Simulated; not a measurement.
# Na on Al(100): change of the work function, part 2 of 6

Aim: the work function of Al(100) at several coverages of Na (hollow site), and the dipole that each adsorbate carries.

Plane-wave DFT, PBE, built-in PAW (the session's first sound run).

So far, work function, upper face (eV): step 2 (the clean slab) 4.32.

### Step 3. Adsorbate added, k-mesh 4×4×1, coverage 0.111 ML

System of this step: Na/Al(100). The cell holds 37 atoms: 36 Al and 1 Na. Cell: a = 8.591 Å, b = 8.591 Å, c = 26.438 Å, α = 90.0°, β = 90.0°, γ = 90.0°. Vacuum lies along c.

The clean slab as it ended is repeated in the plane and the adsorbate is set on one face; the cell's size fixes the coverage, and the k-mesh shrinks with it to keep the sampling density about even. Adsorbate and upper layers relax, since the dipole depends on the height.

input.yaml

```yaml
crystal:
  lattice:
    - [8.5913473914, 0.0, 0.0]
    - [0.0, 8.5913473914, 0.0]
    - [0.0, 0.0, 26.4377187605]
  atoms:
    - { symbol: Al, position: [0.1666666667, 0.1666666667, 0.340422715] }
    - { symbol: Al, position: [0.0, 0.0, 0.4170178259] }
    - { symbol: Al, position: [0.1666666667, 0.1666666667, 0.4966342704] }
    - { symbol: Al, position: [0.0, 0.0, 0.5751631858] }
    - { symbol: Al, position: [0.1666666667, 0.5, 0.340422715] }
    - { symbol: Al, position: [0.0, 0.3333333333, 0.4170178259] }
    - { symbol: Al, position: [0.1666666667, 0.5, 0.4966342704] }
    - { symbol: Al, position: [0.0, 0.3333333333, 0.5751631858] }
    - { symbol: Al, position: [0.1666666667, 0.8333333333, 0.340422715] }
    - { symbol: Al, position: [0.0, 0.6666666667, 0.4170178259] }
    - { symbol: Al, position: [0.1666666667, 0.8333333333, 0.4966342704] }
    - { symbol: Al, position: [0.0, 0.6666666667, 0.5751631858] }
    - { symbol: Al, position: [0.5, 0.1666666667, 0.340422715] }
    - { symbol: Al, position: [0.3333333333, 0.0, 0.4170178259] }
    - { symbol: Al, position: [0.5, 0.1666666667, 0.4966342704] }
    - { symbol: Al, position: [0.3333333333, 0.0, 0.5751631858] }
    - { symbol: Al, position: [0.5, 0.5, 0.340422715] }
    - { symbol: Al, position: [0.3333333333, 0.3333333333, 0.4170178259] }
    - { symbol: Al, position: [0.5, 0.5, 0.4966342704] }
    - { symbol: Al, position: [0.3333333333, 0.3333333333, 0.5751631858] }
    - { symbol: Al, position: [0.5, 0.8333333333, 0.340422715] }
    - { symbol: Al, position: [0.3333333333, 0.6666666667, 0.4170178259] }
    - { symbol: Al, position: [0.5, 0.8333333333, 0.4966342704] }
    - { symbol: Al, position: [0.3333333333, 0.6666666667, 0.5751631858] }
    - { symbol: Al, position: [0.8333333333, 0.1666666667, 0.340422715] }
    - { symbol: Al, position: [0.6666666667, 0.0, 0.4170178259] }
    - { symbol: Al, position: [0.8333333333, 0.1666666667, 0.4966342704] }
    - { symbol: Al, position: [0.6666666667, 0.0, 0.5751631858] }
    - { symbol: Al, position: [0.8333333333, 0.5, 0.340422715] }
    - { symbol: Al, position: [0.6666666667, 0.3333333333, 0.4170178259] }
    - { symbol: Al, position: [0.8333333333, 0.5, 0.4966342704] }
    - { symbol: Al, position: [0.6666666667, 0.3333333333, 0.5751631858] }
    - { symbol: Al, position: [0.8333333333, 0.8333333333, 0.340422715] }
    - { symbol: Al, position: [0.6666666667, 0.6666666667, 0.4170178259] }
    - { symbol: Al, position: [0.8333333333, 0.8333333333, 0.4966342704] }
    - { symbol: Al, position: [0.6666666667, 0.6666666667, 0.5751631858] }
    - { symbol: Na, position: [0.1666666667, 0.1666666667, 0.659577285] }
kpoints:
  mp_grid: { grid: [4, 4, 1] }
hamiltonian:
  xc: pbe
scf:
  occupations: { method: fermi_dirac, width: 0.1 }
  convergence: { dr2_threshold: 1.0e-08 }
efield:
  axis: 3
  dipole_correction: true
  ramp_position: 0.97
  ramp_width: 0.06
relax:
  f_tol: 0.02
  max_steps: 60
  constraints:
    - { sites: [0, 1, 4, 5, 8, 9, 12, 13, 16, 17, 20, 21, 24, 25, 28, 29, 32, 33] }
output:
  bader: true
  write_potential: true
  write_density: true
  volumetric_format: npy
```

The run is started by

```sh
$ dft run input.yaml --threads 4 --pin off --max-ram 6144MiB --backend cpu --events-out ev --progress --plain --runs-dir out
```

Numbers of over 12 decimals in the logs are rounded to 6 here.

What it wrote:

```text
[...]
Crystal: 37 atoms, lattice volume = 1951.401 Å³
Basis set: ecut = 420 eV, 38241 PW (Γ), exchange–correlation on 120×120×360 points (8 copies of the dense FFT grid, shifted against one another)
Bands: 96, of which v1, the nominal top of the filled ones, is band 59 counted from 1 (58 counted from 0)
Symmetry: 8 space group operations
[...]
k-points: 6 of 16
[...]
SCF iter   1: F=—  HF=-20828.392720 eV  |F-HF|=—  |Δ(HF+E_count)|=         —  Δρ=1.21e-3  dr2=5.40e-1  ethr=1.77e-3  p=0.461 e·Å  D=4.28e-2 V/Å  ΔV_dip=-1.13 eV  dr2_dipole=1.13e-1  V_vac-E_F(+/−)=3.02/4.15 eV  ⟨swp⟩=14.5  Hψ=3742  notcnv=0  defer=3
[...]
SCF iter   8: F=-20828.373523 eV  HF=-20828.373523 eV  |F-HF|=7.53e-9  |Δ(HF+E_count)|=   2.07e-8  Δρ=1.85e-7  dr2=1.49e-9  ethr=8.55e-12  p=0.609 e·Å  D=5.65e-2 V/Å  ΔV_dip=-1.49 eV  dr2_dipole=5.45e-12  V_vac-E_F(+/−)=2.81/4.30 eV  ⟨swp⟩=10.2  Hψ=3524  notcnv=0
SCF 1 converged in 8 iterations: F = -20828.373523 eV  dr2 = 1.49e-9
[...]
relax step   1: F+E_penalty+E_count = -20828.37352282 eV  Δ(F+E_penalty+E_count) = +0.000e0 eV  max|allowed force component| = 4.229e-1 eV/Å  Δτ_max = 0.0000 Å  (8 SCF iters, accepted)
[...]
SCF iter   8: F=-20828.508598 eV  HF=-20828.508598 eV  |F-HF|=1.62e-8  |Δ(HF+E_count)|=   1.09e-7  Δρ=2.98e-7  dr2=2.27e-9  ethr=8.55e-12  p=0.624 e·Å  D=5.79e-2 V/Å  ΔV_dip=-1.53 eV  dr2_dipole=5.06e-11  V_vac-E_F(+/−)=2.78/4.31 eV  ⟨swp⟩=10.8  Hψ=3721  notcnv=0
SCF 2 converged in 8 iterations: F = -20828.508598 eV  dr2 = 2.27e-9
relax step   2: F+E_penalty+E_count = -20828.50859811 eV  Δ(F+E_penalty+E_count) = -1.351e-1 eV  max|allowed force component| = 1.718e-1 eV/Å  Δτ_max = 0.1814 Å  (8 SCF iters, accepted)
SCF iter   1: F=—  HF=-20828.522084 eV  |F-HF|=—  |Δ(HF+E_count)|=         —  Δρ=4.79e-4  dr2=3.92e-2  ethr=5.77e-4  p=0.624 e·Å  D=5.79e-2 V/Å  ΔV_dip=-1.53 eV  dr2_dipole=8.18e-4  V_vac-E_F(+/−)=2.77/4.30 eV  ⟨swp⟩=4.2  Hψ=1321  notcnv=0  defer=24
[...]
SCF iter   7: F=-20828.520648 eV  HF=-20828.520648 eV  |F-HF|=8.89e-9  |Δ(HF+E_count)|=   1.03e-7  Δρ=2.59e-7  dr2=3.90e-9  ethr=8.55e-12  p=0.647 e·Å  D=6.00e-2 V/Å  ΔV_dip=-1.59 eV  dr2_dipole=4.52e-10  V_vac-E_F(+/−)=2.72/4.31 eV  ⟨swp⟩=10.5  Hψ=3716  notcnv=0
SCF 3 converged in 7 iterations: F = -20828.520648 eV  dr2 = 3.90e-9
relax step   3: F+E_penalty+E_count = -20828.52064773 eV  Δ(F+E_penalty+E_count) = -1.205e-2 eV  max|allowed force component| = 4.817e-2 eV/Å  Δτ_max = 0.0765 Å  (7 SCF iters, accepted)
SCF iter   1: F=—  HF=-20828.519102 eV  |F-HF|=—  |Δ(HF+E_count)|=         —  Δρ=7.36e-5  dr2=5.17e-4  ethr=1.72e-5  p=0.647 e·Å  D=6.00e-2 V/Å  ΔV_dip=-1.59 eV  dr2_dipole=2.28e-4  V_vac-E_F(+/−)=2.72/4.31 eV  ⟨swp⟩=2.3  Hψ=1093  notcnv=0  defer=18
[...]
SCF iter   6: F=-20828.521075 eV  HF=-20828.521075 eV  |F-HF|=4.42e-9  |Δ(HF+E_count)|=   5.50e-8  Δρ=1.50e-7  dr2=1.12e-9  ethr=8.55e-12  p=0.660 e·Å  D=6.12e-2 V/Å  ΔV_dip=-1.62 eV  dr2_dipole=3.66e-11  V_vac-E_F(+/−)=2.69/4.31 eV  ⟨swp⟩=10.2  Hψ=3607  notcnv=0
SCF 4 converged in 6 iterations: F = -20828.521075 eV  dr2 = 1.12e-9
relax step   4: F+E_penalty+E_count = -20828.52107502 eV  Δ(F+E_penalty+E_count) = -4.273e-4 eV  max|allowed force component| = 1.493e-2 eV/Å  Δτ_max = 0.0289 Å  (6 SCF iters, accepted)
NSCF: frozen V_eff on 6 k-points
[...]
SCF converged after 6 iterations
Free energy (F): -20828.521075 eV
[...]
Internal energy: -20827.970330 eV  (E = F + TS)
E sigma→0 (E₀):  -20828.245703 eV
Entropy (-TS):   -0.550745 eV (-14.885 meV/atom)
Fermi energy:    0.103725 eV
Dipole field:    D = 0.061162 V/Å  (p = 0.659575 e·Å, saw-weighted, corrected)
Work function:   Φ+ = 2.6894 eV   Φ− = 4.3064 eV
[...]
--- Forces (eV/Å), atoms counted from 1 ---
  atom   1  Al     0.00000000     0.00000000    -0.04078160
  atom   2  Al    -0.00677840    -0.00677840     0.08470672
  atom   3  Al    -0.00000000     0.00000000    -0.00598990
  atom   4  Al    -0.00491393    -0.00491393     0.00393052
  atom   5  Al     0.00000000     0.01062237    -0.05868871
  atom   6  Al    -0.00677840     0.00677840     0.08470672
  atom   7  Al     0.00000000     0.00075563    -0.00039591
  atom   8  Al    -0.00491393     0.00491393     0.00393052
  atom   9  Al     0.00000000    -0.01062237    -0.05868871
  atom  10  Al    -0.00799304     0.00000000     0.04745890
  atom  11  Al     0.00000000    -0.00075563    -0.00039591
  atom  12  Al    -0.00129373     0.00000000     0.00040692
  atom  13  Al     0.01062237     0.00000000    -0.05868871
  atom  14  Al     0.00677840    -0.00677840     0.08470672
  atom  15  Al     0.00075563     0.00000000    -0.00039591
  atom  16  Al     0.00491393    -0.00491393     0.00393052
  atom  17  Al     0.00601643     0.00601643    -0.06593321
  atom  18  Al     0.00677840     0.00677840     0.08470672
  atom  19  Al     0.00020203     0.00020203     0.00061860
  atom  20  Al     0.00491393     0.00491393     0.00393052
  atom  21  Al     0.00601643    -0.00601643    -0.06593321
  atom  22  Al     0.00799304     0.00000000     0.04745890
  atom  23  Al     0.00020203    -0.00020203     0.00061860
  atom  24  Al     0.00129373     0.00000000     0.00040692
  atom  25  Al    -0.01062237     0.00000000    -0.05868871
  atom  26  Al     0.00000000    -0.00799304     0.04745890
  atom  27  Al    -0.00075563     0.00000000    -0.00039591
  atom  28  Al     0.00000000    -0.00129373     0.00040692
  atom  29  Al    -0.00601643     0.00601643    -0.06593321
  atom  30  Al     0.00000000     0.00799304     0.04745890
  atom  31  Al    -0.00020203     0.00020203     0.00061860
  atom  32  Al     0.00000000     0.00129373     0.00040692
  atom  33  Al    -0.00601643    -0.00601643    -0.06593321
  atom  34  Al     0.00000000     0.00000000     0.01356618
  atom  35  Al    -0.00020203    -0.00020203     0.00061860
  atom  36  Al     0.00000000     0.00000000    -0.00028919
  atom  37  Na    -0.00000000     0.00000000    -0.01493054
  max |Σ_I F_I| component: 9.70e-6 eV/Å
--- Band table (eV; the first three rows and the last of 6) ---
  k-point 0: bands = [... 55 lower, -0.1738, -0.1718, -0.1543, -0.0975, -0.0975, -0.0442, 0.0194, 0.0194, ... 33 higher]
  k-point 1: bands = [... 55 lower, -0.4452, -0.0059, 0.0042, 0.3582, 0.3720, 0.5431, 0.5531, 0.5938, ... 33 higher]
  k-point 2: bands = [... 55 lower, -0.8037, 0.0313, 0.0880, 0.2906, 0.2996, 0.4024, 0.4028, 1.0682, ... 33 higher]
  k-point 5: bands = [... 55 lower, 0.3891, 0.4408, 0.4408, 0.5166, 0.5279, 0.5685, 0.5689, 0.5739, ... 33 higher]
--- Relaxed structure (4 steps of the walk, 4 accepted, 0 SCFs on fresh bases) ---
  F+E_penalty+E_count = -20828.52107502 eV   max|allowed force component| = 1.493e-2 eV/Å
  atoms:
    - { symbol: Al, position: [0.166667, 0.166667, 0.340422715] }
    - { symbol: Al, position: [1.6666659794015235e-11, 1.6666659794015235e-11, 0.417018] }
    - { symbol: Al, position: [0.166667, 0.166667, 0.493571] }
    - { symbol: Al, position: [-0.0024607, -0.0024607, 0.569423] }
    - { symbol: Al, position: [0.166667, 0.500000, 0.340422715] }
    - { symbol: Al, position: [1.6666659794015235e-11, 0.333333, 0.417018] }
    - { symbol: Al, position: [0.166667, 0.500565, 0.493154] }
    - { symbol: Al, position: [-0.0024607, 0.335794, 0.569423] }
    - { symbol: Al, position: [0.166667, 0.833333, 0.340422715] }
    - { symbol: Al, position: [1.6666659794015235e-11, 0.666667, 0.417018] }
    - { symbol: Al, position: [0.166667, 0.832768, 0.493154] }
    - { symbol: Al, position: [-0.00015887, 0.666667, 0.570798] }
    - { symbol: Al, position: [0.500000, 0.166667, 0.340422715] }
    - { symbol: Al, position: [0.333333, 1.6666659794015235e-11, 0.417018] }
    - { symbol: Al, position: [0.500565, 0.166667, 0.493154] }
    - { symbol: Al, position: [0.335794, -0.0024607, 0.569423] }
    - { symbol: Al, position: [0.500000, 0.500000, 0.340422715] }
    - { symbol: Al, position: [0.333333, 0.333333, 0.417018] }
    - { symbol: Al, position: [0.500749, 0.500749, 0.493070] }
    - { symbol: Al, position: [0.335794, 0.335794, 0.569423] }
    - { symbol: Al, position: [0.500000, 0.833333, 0.340422715] }
    - { symbol: Al, position: [0.333333, 0.666667, 0.417018] }
    - { symbol: Al, position: [0.500749, 0.832584, 0.493070] }
    - { symbol: Al, position: [0.333492, 0.666667, 0.570798] }
    - { symbol: Al, position: [0.833333, 0.166667, 0.340422715] }
    - { symbol: Al, position: [0.666667, 1.6666659794015235e-11, 0.417018] }
    - { symbol: Al, position: [0.832768, 0.166667, 0.493154] }
    - { symbol: Al, position: [0.666667, -0.00015887, 0.570798] }
    - { symbol: Al, position: [0.833333, 0.500000, 0.340422715] }
    - { symbol: Al, position: [0.666667, 0.333333, 0.417018] }
    - { symbol: Al, position: [0.832584, 0.500749, 0.493070] }
    - { symbol: Al, position: [0.666667, 0.333492, 0.570798] }
    - { symbol: Al, position: [0.833333, 0.833333, 0.340422715] }
    - { symbol: Al, position: [0.666667, 0.666667, 0.417018] }
    - { symbol: Al, position: [0.832584, 0.832584, 0.493070] }
    - { symbol: Al, position: [0.666667, 0.666667, 0.570895] }
    - { symbol: Na, position: [0.166667, 0.166667, 0.659693] }
--- Bader charges: 37 sites ---
  site symbol  charge [e]  shift [e]
     0     Al      0.0280     0.0000
     1     Al     -0.0170     0.0000
     2     Al     -0.0314     0.0000
     3     Al     -0.1392     0.0000
     4     Al      0.0237     0.0000
     5     Al     -0.0170     0.0000
     6     Al     -0.0266     0.0000
     7     Al     -0.1392     0.0000
     8     Al      0.0237     0.0000
     9     Al     -0.0171     0.0000
    10     Al     -0.0266     0.0000
    11     Al     -0.0123     0.0000
    12     Al      0.0237     0.0000
    13     Al     -0.0170     0.0000
    14     Al     -0.0266     0.0000
    15     Al     -0.1392     0.0000
    16     Al      0.0199     0.0000
    17     Al     -0.0170     0.0000
    18     Al     -0.0186     0.0000
    19     Al     -0.1392     0.0000
    20     Al      0.0199     0.0000
    21     Al     -0.0171     0.0000
    22     Al     -0.0186     0.0000
    23     Al     -0.0123     0.0000
    24     Al      0.0237     0.0000
    25     Al     -0.0171     0.0000
    26     Al     -0.0266     0.0000
    27     Al     -0.0123     0.0000
    28     Al      0.0199     0.0000
    29     Al     -0.0172     0.0000
    30     Al     -0.0186     0.0000
    31     Al     -0.0123     0.0000
    32     Al      0.0199     0.0000
    33     Al     -0.0191     0.0000
    34     Al     -0.0186     0.0000
    35     Al     -0.0003     0.0000
    36     Na      0.7720     0.0001
  estimated error of the sums over rays = 3.1e-4 e
```

It took 4.8 min on 4 threads of Arm Neoverse N1, shared host; peak memory 3.5 GiB.

The steps of the relaxation:

```
step  energy less that of the first step (eV)  largest force component (eV/Å)
   1                                   0.0000                          0.4229
   2                                  -0.1351                          0.1718
   3                                  -0.1471                          0.0482
   4                                  -0.1476                          0.0149
```

The run keeps the 8 symmetry operations that it works with, so distortions that break them were not tested.

The atoms that moved most (Å):

```csv
atom,dx,dy,dz,length
Al4,-0.021,-0.021,-0.152,0.155
Al8,-0.021,0.021,-0.152,0.155
Al16,0.021,-0.021,-0.152,0.155
Al20,0.021,0.021,-0.152,0.155
Al28,0.000,-0.001,-0.115,0.115
Al32,0.000,0.001,-0.115,0.115
Al24,0.001,0.000,-0.115,0.115
Al12,-0.001,0.000,-0.115,0.115
```

Final coordinates:

```
Al Na
1.0
     8.59135    0.00000    0.00000
     0.00000    8.59135    0.00000
     0.00000    0.00000   26.43772
Al Na
36 1
Direct
  0.16667 0.16667 0.34042
  0.00000 0.00000 0.41702
  0.16667 0.16667 0.49357
  0.99754 0.99754 0.56942
  0.16667 0.50000 0.34042
  0.00000 0.33333 0.41702
  0.16667 0.50057 0.49315
  0.99754 0.33579 0.56942
  0.16667 0.83333 0.34042
  0.00000 0.66667 0.41702
  0.16667 0.83277 0.49315
  0.99984 0.66667 0.57080
  0.50000 0.16667 0.34042
  0.33333 0.00000 0.41702
  0.50057 0.16667 0.49315
  0.33579 0.99754 0.56942
  0.50000 0.50000 0.34042
  0.33333 0.33333 0.41702
  0.50075 0.50075 0.49307
  0.33579 0.33579 0.56942
  0.50000 0.83333 0.34042
  0.33333 0.66667 0.41702
  0.50075 0.83258 0.49307
  0.33349 0.66667 0.57080
  0.83333 0.16667 0.34042
  0.66667 0.00000 0.41702
  0.83277 0.16667 0.49315
  0.66667 0.99984 0.57080
  0.83333 0.50000 0.34042
  0.66667 0.33333 0.41702
  0.83258 0.50075 0.49307
  0.66667 0.33349 0.57080
  0.83333 0.83333 0.34042
  0.66667 0.66667 0.41702
  0.83258 0.83258 0.49307
  0.66667 0.66667 0.57090
  0.16667 0.16667 0.65969
```

This step gave:

```
energy at zero smearing        : -20828.2457 eV
work function, upper face      : 2.689 eV
work function, lower face      : 4.306 eV
dipole along the normal        : 0.6596 e·Å
step between the vacuum levels : -1.617 eV
```

Running mean over 2.025 Å of the planar mean; the ramp of the sawtooth is left out. The electron's electrostatic potential energy less the Fermi level by z:

```csv
z (Å),electron's electrostatic potential energy less the Fermi level (eV)
3.5,4.31
4.0,4.31
4.5,4.31
5.0,4.30
5.5,4.29
6.0,4.24
6.5,4.07
7.0,3.50
7.5,1.89
8.0,-0.512
8.5,-2.82
9.0,-4.17
9.5,-4.50
10.0,-4.55
10.5,-4.57
11.0,-4.58
11.5,-4.59
12.0,-4.60
12.5,-4.60
13.0,-4.57
13.5,-4.54
14.0,-4.52
14.5,-4.48
15.0,-4.26
15.5,-3.17
16.0,-1.14
16.5,0.794
17.0,2.08
17.5,2.38
18.0,2.37
18.5,2.50
19.0,2.64
19.5,2.68
20.0,2.68
20.5,2.69
21.0,2.69
21.5,2.69
22.0,2.69
22.5,2.69
23.0,2.69
```

The relaxation took 4 steps and lowered the energy by 0.15 eV; the largest force on the free atoms ends at 0.015 eV/Å.

The covered face has 2.69 eV, -1.63 eV against the clean one; the bare back face has moved by -0.02 eV, a measure of how thin the slab is.

[end of part 2 of 6]

[Logs are printed without paths, hosts, clocks, repeated set-up lines and the standing remarks that a program may print on its own settings, such as how far it seeks lower states.]

[Hosts, paths, dates, database ids (printed as entryN), source tags and the programs' standing remarks are cut or masked in the printed files.]

[Maps of the electrostatic potential energy from the program leave out the sawtooth potential of an applied field or a dipole correction, so their vacuum need not be flat; planar profiles and work functions include it.]
